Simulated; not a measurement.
## Rh(100) / 2 × (2 Cu(100), 2 Rh(100)) / Rh(100): do interface resistances add?

Do coherent reflections add up in Rh(100) / 2 × (2 Cu(100), 2 Rh(100)) / Rh(100)?

Calculated with an electronic-structure code; plane-wave DFT, PBE, PAW files; ballistic transport by layer matching (Landauer), zero bias.

Most raw output is cut from this account.

## 1. Set-up

The cell holds 14 atoms: 10 Rh and 4 Cu. Its edges and angles: a = 2.689 Å, b = 2.689 Å, c = 25.548 Å, α = 90.0°, β = 90.0°, γ = 90.0°. It derives from Rh and Cu. Regions: lead, 8 atoms (8 Rh); films, 6 atoms (4 Cu and 2 Rh). The structure is stacked along c, and the current runs across the ab planes.

## 2. With 2 films

The film is laid into the lead at the lead's in-plane lattice, and the cell closes on the lead's own image. The mesh across the current, 28×28, is finer than the density's, because channels open and close sharply across the zone. Energies from -1 to 1 eV in steps of 0.036 eV cover the slope of the Fermi function at 300 K, so the program can form a conductance.

The input, input.yaml:

```yaml
crystal:
  lattice:
    - [2.6891977995, 0.0, 0.0]
    - [0.0, 2.6891977995, 0.0]
    - [0.0, 0.0, 25.5477830365]
  atoms:
    - { symbol: Rh, position: [0.0, 0.0, 0.0372155579] }
    - { symbol: Rh, position: [0.5, 0.5, 0.1116466738] }
    - { symbol: Rh, position: [0.0, 0.0, 0.1860777897] }
    - { symbol: Rh, position: [0.5, 0.5, 0.2605089056] }
    - { symbol: Cu, position: [0.0, 0.0, 0.3296855687] }
    - { symbol: Cu, position: [0.5, 0.5, 0.393607779] }
    - { symbol: Rh, position: [0.0, 0.0, 0.4627844421] }
    - { symbol: Rh, position: [0.5, 0.5, 0.5372155579] }
    - { symbol: Cu, position: [0.0, 0.0, 0.606392221] }
    - { symbol: Cu, position: [0.5, 0.5, 0.6703144313] }
    - { symbol: Rh, position: [0.0, 0.0, 0.7394910944] }
    - { symbol: Rh, position: [0.5, 0.5, 0.8139222103] }
    - { symbol: Rh, position: [0.0, 0.0, 0.8883533262] }
    - { symbol: Rh, position: [0.5, 0.5, 0.9627844421] }
kpoints:
  mp_grid: { grid: [14, 14, 1] }
hamiltonian:
  xc: pbe
scf:
  occupations: { method: fermi_dirac, width: 0.1 }
output:
  transmission: { leads: [[0, 1]], kmesh: [28, 28], e_range: [-1.0, 1.0], de: 0.036 }
  write_potential: true
  write_density: true
  volumetric_format: npy
  elf: true
```

Started as:

```bash
$ dft run input.yaml --threads 4 --pin off --max-ram 8192MiB --backend cpu --events-out ev --progress --plain --runs-dir out
```

It took 2.9 min on 4 threads of Arm Neoverse V2, shared host; peak memory 1.2 GiB.

Numbers from this step:

| Item | Value |
| --- | --- |
| free energy | -90529.4382 eV |
| energy at zero smearing | -90529.1695 eV |
| Fermi energy | 20.84 eV |
| cell area | 7.232 Å² |
| step of the lead's potential | 7.3 meV |
| ballistic conductance of the lead | 2.38e15 S/m² |
| estimated errors of the lead's conductance | 0, 3.5, 0.6 % (band edges, k-mesh, distance from neutral) |
| lead conductance per cell | 2.217 G₀ |
| conductance of the junction | 6.01e14 S/m² |
| junction conductance per cell | 0.5611 G₀ |
| estimated errors of the junction's conductance | 0.4, 0.5, 7, 27.2, 2.3 % (energy step, band edges, k-mesh, leads' steps, distance from neutral) |
| area resistance that the stack adds (contact term taken off, spin by spin) | 1.243 fΩ m² |

Per spin. Transmission, zone mean against energy, zero at the Fermi level:

```csv
energy (eV),"transmission, zone mean"
-1.000,0.668
-0.892,0.629
-0.820,0.591
-0.712,0.459
-0.640,0.462
-0.532,0.411
-0.424,0.410
-0.352,0.428
-0.244,0.454
-0.136,0.426
-0.064,0.489
0.008,0.584
0.044,0.610
0.116,0.600
0.224,0.567
0.332,0.538
0.404,0.551
0.512,0.547
0.620,0.571
0.692,0.565
0.800,0.584
0.872,0.582
0.980,0.602
```

Per spin. Table of open channels, zone mean, lead by energy, zero at the Fermi level:

```csv
energy (eV),"open channels, zone mean, lead"
-1.000,2.13
-0.964,2.17
-0.892,2.15
-0.856,2.15
-0.784,2.16
-0.748,2.01
-0.676,2.02
-0.640,2.06
-0.568,2.09
-0.532,2.02
-0.460,2.07
-0.424,2.03
-0.352,2.08
-0.316,2.15
-0.244,2.09
-0.208,2.07
-0.136,2.09
-0.100,2.10
-0.028,2.19
0.008,2.23
0.080,2.27
0.116,2.29
0.188,2.35
0.224,2.36
0.296,2.36
0.332,2.37
0.404,2.56
0.440,2.41
0.512,2.19
0.548,2.19
0.620,1.71
0.656,1.52
0.728,1.30
0.764,1.22
0.836,1.06
0.872,1.02
0.944,0.925
0.980,0.940
```

Transmission over k1 and k2. At 0.0080 eV from the Fermi level.

Ten even steps from '0' (0.00) to '9' (1.87), each cell a mean:
```
2216444100000050000001444612
1334301321000222000123103433
2551024433223101322334420155
4500302112345323543211203005
0304509964345545543469905403
0023407765445575544567704320
0012314555554464455555413210
0001333455543343345554333100
0001444454401222104454444100
0003245554320010023455542300
0431024484431131134484420134
0004145554320010023455541400
0001444454400121004454444100
0001333455532343235554333100
0001314555554454455555413100
0013406765545585545567604310
0314509964445545544469905413
3501403212345424543212304105
3441034433334101433334430144
0443202421000313000124202344
2216432100000050000001234612
2221341000000010000000143122
```
Columns: k1 (b1) from -0.5 to 0.464; rows upwards: k2 (b2) from -0.5 to 0.464.

Open channels over k1 and k2. At 0.0080 eV from the Fermi level.

Values, 12 rows by 16 columns, each cell a mean:
```
3.78 3.33 1.86 1.16 1.29 1.69 1.96 2.00 2.98 2.00 1.88 1.47 1.10 1.43 2.53 3.67
2.12 1.67 1.67 2.12 2.43 2.76 2.69 2.65 2.78 2.90 2.59 2.67 2.43 1.82 1.61 1.98
0.65 1.31 2.59 1.49 1.86 2.10 2.14 2.14 2.14 2.14 2.14 1.98 1.86 1.65 2.53 0.90
1.82 1.65 2.80 2.06 2.00 2.00 2.00 2.08 2.14 2.02 2.00 2.00 2.00 2.37 2.57 1.39
2.00 1.92 2.80 2.43 2.00 2.00 2.76 3.04 3.29 2.92 2.33 2.00 2.00 2.94 2.20 2.00
3.35 2.61 2.80 2.43 2.00 2.24 3.08 3.94 4.00 3.63 2.78 2.00 2.00 2.90 2.45 2.86
2.49 2.00 2.71 2.43 2.00 2.12 2.98 3.67 3.86 3.41 2.57 2.00 2.00 2.86 2.29 2.00
2.00 1.80 2.67 2.43 2.00 2.00 2.37 2.53 2.71 2.43 2.16 2.00 2.00 2.86 2.16 1.88
1.14 1.59 2.76 1.69 2.00 2.00 2.00 2.00 2.00 2.00 2.00 2.00 2.00 1.88 2.71 1.08
1.33 1.20 2.20 1.47 1.71 2.45 2.59 2.55 2.59 2.63 2.57 2.08 1.71 1.59 2.08 1.14
2.76 2.39 1.55 1.96 2.43 2.27 2.20 2.24 2.65 2.41 2.06 2.43 2.31 1.65 1.86 2.76
4.00 3.51 2.06 1.04 0.94 1.84 2.00 2.49 3.51 2.12 1.98 1.61 0.51 1.65 2.55 3.94
```
Columns: k1 (b1) from -0.5 to 0.464; rows upwards: k2 (b2) from -0.5 to 0.464.

Valence density in the ca plane at fractional y = 0.000, with atoms of Rh and Cu within 0.2 Å of it. It is the smooth field of the valence electrons, not physical close to the nuclei.

Ten steps, logarithmic in the rise over the least value, from '0' (0 e/Å³) to '9' (53 e/Å³), each cell a mean:
```
25664100001466530000027862000025664100001588
13443100000244310000013531000013442100000244
01221000000012100000000100000001211000000011
00000000000000000000000000000000000000000000
00110000000011000000000000000000110000000000
02332000000133210000002320000012332000000122
14554100000356520000025752000024653100001477
25665200001467630000038983000025765200001699
```
Columns run along c (16.0 Å, from fractional 0.00 to 0.63 of the cell), rows up along a (2.7 Å). Atoms in or near the plane, at fractional coordinates: Rh at (0.04, 0.00), Rh at (0.19, 0.00), Cu at (0.33, 0.00), Rh at (0.46, 0.00), Cu at (0.61, 0.00).

Electrostatic potential energy in the ca plane at fractional y = 0.000, with atoms of Rh and Cu within 0.2 Å of it. With pseudopotentials it is smooth inside the atoms' cores, unlike the true potential.

Ten even steps from '0' (-65 eV) to '9' (24 eV), each cell a mean:
```
72003899999400169999974347999972003899998533
85336999999743489999986568999985336999999755
98778999999987899999999899999998779999999988
99999999999999999999999999999999999999999999
99889999999998999999999999999999899999999999
97557999999865689999997679999997557999999877
73114899999510269999974347999973015899998644
61002799998400059999963336999961003899998433
```
Columns run along c (16.0 Å, from fractional 0.00 to 0.63 of the cell; values clipped at the 3rd and 97th percentile), rows up along a (2.7 Å). Atoms in or near the plane, at fractional coordinates: Rh at (0.04, 0.00), Rh at (0.19, 0.00), Cu at (0.33, 0.00), Rh at (0.46, 0.00), Cu at (0.61, 0.00).

ELF in the ca plane at fractional y = 0.000, with atoms of Rh and Cu within 0.2 Å of it. It is the smooth field of the valence electrons, not physical close to the nuclei.

Ten even steps from '0' (0.16) to '9' (0.86), each cell a mean:
```
27886100001588740000004730000037886100000166
13653110010256410101000100011114653110110011
11220111111012101111100000111111210111111000
11111111111111111111111011111111111111111100
10110111111011011111110001111111110111111000
02441011111134311111100000111112441011110000
25775100001478630000002420001026775100000133
37887200001688850000005950000147886200000288
```
Columns run along c (16.0 Å, from fractional 0.00 to 0.63 of the cell), rows up along a (2.7 Å). Atoms in or near the plane, at fractional coordinates: Rh at (0.04, 0.00), Rh at (0.19, 0.00), Cu at (0.33, 0.00), Rh at (0.46, 0.00), Cu at (0.61, 0.00).

The lead's potential steps by 7.3 meV from period to period, small in itself. The program estimates the junction's conductance to 7 % from the k-mesh, 2.3 % from the leads' distance from neutral and 27 % from their steps; more lead layers would test the latter.

By hand: 1/G − 1/G_lead = 1/0.6011 − 1/2.376 = 1.24 fΩ m² with G in 10¹⁵ S/m².

## 3. With 3 films, bilayers 3

The stack now holds 3 films; the k-mesh follows the cell, and the energies span -0.27 to 0.27 eV.

System of this step: Rh(100) / 3 × (2 Cu(100), 2 Rh(100)) / Rh(100). The cell holds 18 atoms: 12 Rh and 6 Cu. Its edges and angles: a = 2.689 Å, b = 2.689 Å, c = 32.617 Å, α = 90.0°, β = 90.0°, γ = 90.0°. It derives from Rh and Cu. Regions: lead, 8 atoms (8 Rh); films, 10 atoms (6 Cu and 4 Rh). The structure is stacked along c, and the current runs across the ab planes.

The input, input.yaml:

```yaml
crystal:
  lattice:
    - [2.6891977995, 0.0, 0.0]
    - [0.0, 2.6891977995, 0.0]
    - [0.0, 0.0, 32.6170245548]
  atoms:
    - { symbol: Rh, position: [0.0, 0.0, 0.0291496546] }
    - { symbol: Rh, position: [0.5, 0.5, 0.0874489638] }
    - { symbol: Rh, position: [0.0, 0.0, 0.145748273] }
    - { symbol: Rh, position: [0.5, 0.5, 0.2040475822] }
    - { symbol: Cu, position: [0.0, 0.0, 0.258231261] }
    - { symbol: Cu, position: [0.5, 0.5, 0.3082993092] }
    - { symbol: Rh, position: [0.0, 0.0, 0.3624829879] }
    - { symbol: Rh, position: [0.5, 0.5, 0.4207822971] }
    - { symbol: Cu, position: [0.0, 0.0, 0.4749659759] }
    - { symbol: Cu, position: [0.5, 0.5, 0.5250340241] }
    - { symbol: Rh, position: [0.0, 0.0, 0.5792177029] }
    - { symbol: Rh, position: [0.5, 0.5, 0.6375170121] }
    - { symbol: Cu, position: [0.0, 0.0, 0.6917006908] }
    - { symbol: Cu, position: [0.5, 0.5, 0.741768739] }
    - { symbol: Rh, position: [0.0, 0.0, 0.7959524178] }
    - { symbol: Rh, position: [0.5, 0.5, 0.854251727] }
    - { symbol: Rh, position: [0.0, 0.0, 0.9125510362] }
    - { symbol: Rh, position: [0.5, 0.5, 0.9708503454] }
kpoints:
  mp_grid: { grid: [14, 14, 1] }
hamiltonian:
  xc: pbe
scf:
  occupations: { method: fermi_dirac, width: 0.1 }
output:
  transmission:
    leads: [[0, 1]]
    kmesh: [28, 28]
    e_range: [-0.27, 0.27]
    de: 0.036
  write_potential: true
  write_density: true
  volumetric_format: npy
```

Wall time 2.1 min (4 threads); peak memory 1.8 GiB.

This step gave:

```yaml
free_energy: -116585.4263 eV
energy_at_zero_smearing: -116585.0839 eV
fermi_energy: 20.57 eV
step_of_the_lead_s_potential: 7.4 meV
ballistic_conductance_of_the_lead: 2.37e15 S/m²
estimated_errors_of_the_lead_s_conductance: 0, 3.5, 0.7 % (band edges, k-mesh, distance from neutral)
lead_conductance_per_cell: 2.216 G₀
conductance_of_the_junction: 5.38e14 S/m²
junction_conductance_per_cell: 0.5025 G₀
estimated_errors_of_the_junction_s_conductance: 0.6, 0.7, 7.8, 10.5, 2.1 % (energy step, band edges, k-mesh, leads' steps, distance from neutral)
area_resistance_that_the_stack_adds_contact_term_taken_off_spin_by_spin: 1.436 fΩ m²
```

Per spin. The transmission, zone mean by energy, zero at the Fermi level:

```csv
energy (eV),"transmission, zone mean"
-0.270,0.353
-0.234,0.349
-0.198,0.341
-0.162,0.360
-0.126,0.403
-0.090,0.437
-0.054,0.474
-0.018,0.512
0.018,0.505
0.054,0.554
0.090,0.574
0.126,0.559
0.162,0.523
0.198,0.531
0.234,0.506
0.270,0.526
```

The conductance of the junction is 5.4e14 S/m², 10 % under the 6.0e14 S/m² of the last finished run, no more than the error estimates, leads' steps apart, of 7 and 7.8 % together. The estimate from the leads' steps, 10 %, is larger still.

## 4. With 4 films, bilayers 4

The stack now holds 4 films; the k-mesh follows the cell, and the energies span -0.27 to 0.27 eV.

System of this step: Rh(100) / 4 × (2 Cu(100), 2 Rh(100)) / Rh(100). The cell holds 22 atoms: 14 Rh and 8 Cu. Cell: a = 2.689 Å, b = 2.689 Å, c = 39.686 Å, α = 90.0°, β = 90.0°, γ = 90.0°. It derives from Rh and Cu. Regions: lead, 8 atoms (8 Rh); films, 14 atoms (8 Cu and 6 Rh). The structure is stacked along c, and the current runs across the ab planes.

The input, input.yaml:

```yaml
crystal:
  lattice:
    - [2.6891977995, 0.0, 0.0]
    - [0.0, 2.6891977995, 0.0]
    - [0.0, 0.0, 39.686266073]
  atoms:
    - { symbol: Rh, position: [0.0, 0.0, 0.0239572803] }
    - { symbol: Rh, position: [0.5, 0.5, 0.0718718409] }
    - { symbol: Rh, position: [0.0, 0.0, 0.1197864015] }
    - { symbol: Rh, position: [0.5, 0.5, 0.167700962] }
    - { symbol: Cu, position: [0.0, 0.0, 0.2122330018] }
    - { symbol: Cu, position: [0.5, 0.5, 0.2533825208] }
    - { symbol: Rh, position: [0.0, 0.0, 0.2979145606] }
    - { symbol: Rh, position: [0.5, 0.5, 0.3458291212] }
    - { symbol: Cu, position: [0.0, 0.0, 0.3903611609] }
    - { symbol: Cu, position: [0.5, 0.5, 0.4315106799] }
    - { symbol: Rh, position: [0.0, 0.0, 0.4760427197] }
    - { symbol: Rh, position: [0.5, 0.5, 0.5239572803] }
    - { symbol: Cu, position: [0.0, 0.0, 0.5684893201] }
    - { symbol: Cu, position: [0.5, 0.5, 0.6096388391] }
    - { symbol: Rh, position: [0.0, 0.0, 0.6541708788] }
    - { symbol: Rh, position: [0.5, 0.5, 0.7020854394] }
    - { symbol: Cu, position: [0.0, 0.0, 0.7466174792] }
    - { symbol: Cu, position: [0.5, 0.5, 0.7877669982] }
    - { symbol: Rh, position: [0.0, 0.0, 0.832299038] }
    - { symbol: Rh, position: [0.5, 0.5, 0.8802135985] }
    - { symbol: Rh, position: [0.0, 0.0, 0.9281281591] }
    - { symbol: Rh, position: [0.5, 0.5, 0.9760427197] }
kpoints:
  mp_grid: { grid: [14, 14, 1] }
hamiltonian:
  xc: pbe
scf:
  occupations: { method: fermi_dirac, width: 0.1 }
output:
  transmission:
    leads: [[0, 1]]
    kmesh: [28, 28]
    e_range: [-0.27, 0.27]
    de: 0.036
  write_potential: true
  write_density: true
  volumetric_format: npy
```

Elapsed: 2.7 min, on 4 threads; peak memory 2.5 GiB.

This step gave:

```yaml
free_energy: -142641.4153 eV
energy_at_zero_smearing: -142640.9990 eV
fermi_energy: 20.40 eV
conductance_of_the_junction: 5.21e14 S/m²
junction_conductance_per_cell: 0.4864 G₀
estimated_errors_of_the_junction_s_conductance: 0.4, 0.8, 8.7, 12.8, 2.6 % (energy step, band edges, k-mesh, leads' steps, distance from neutral)
area_resistance_that_the_stack_adds_contact_term_taken_off_spin_by_spin: 1.498 fΩ m²
```

Per spin. Table of transmission, zone mean by energy, zero at the Fermi level:

```csv
energy (eV),"transmission, zone mean"
-0.270,0.339
-0.234,0.339
-0.198,0.312
-0.162,0.326
-0.126,0.356
-0.090,0.418
-0.054,0.436
-0.018,0.461
0.018,0.521
0.054,0.531
0.090,0.530
0.126,0.522
0.162,0.510
0.198,0.511
0.234,0.489
0.270,0.522
```

The conductance of the junction is 5.2e14 S/m², 3.2 % under the 5.4e14 S/m² of the last finished run, within the error estimates, leads' steps apart, of 7.8 and 8.7 %. The estimate from the leads' steps, 13 %, is larger still.

(Continued in part 2 of 2.)

[Logs are printed without paths, hosts, clocks, repeated set-up lines and the standing remarks that a program may print on its own settings, such as how far it seeks lower states.]

[Hosts, paths, dates, database ids (printed as entryN), source tags and the programs' standing remarks are cut or masked in the printed files.]
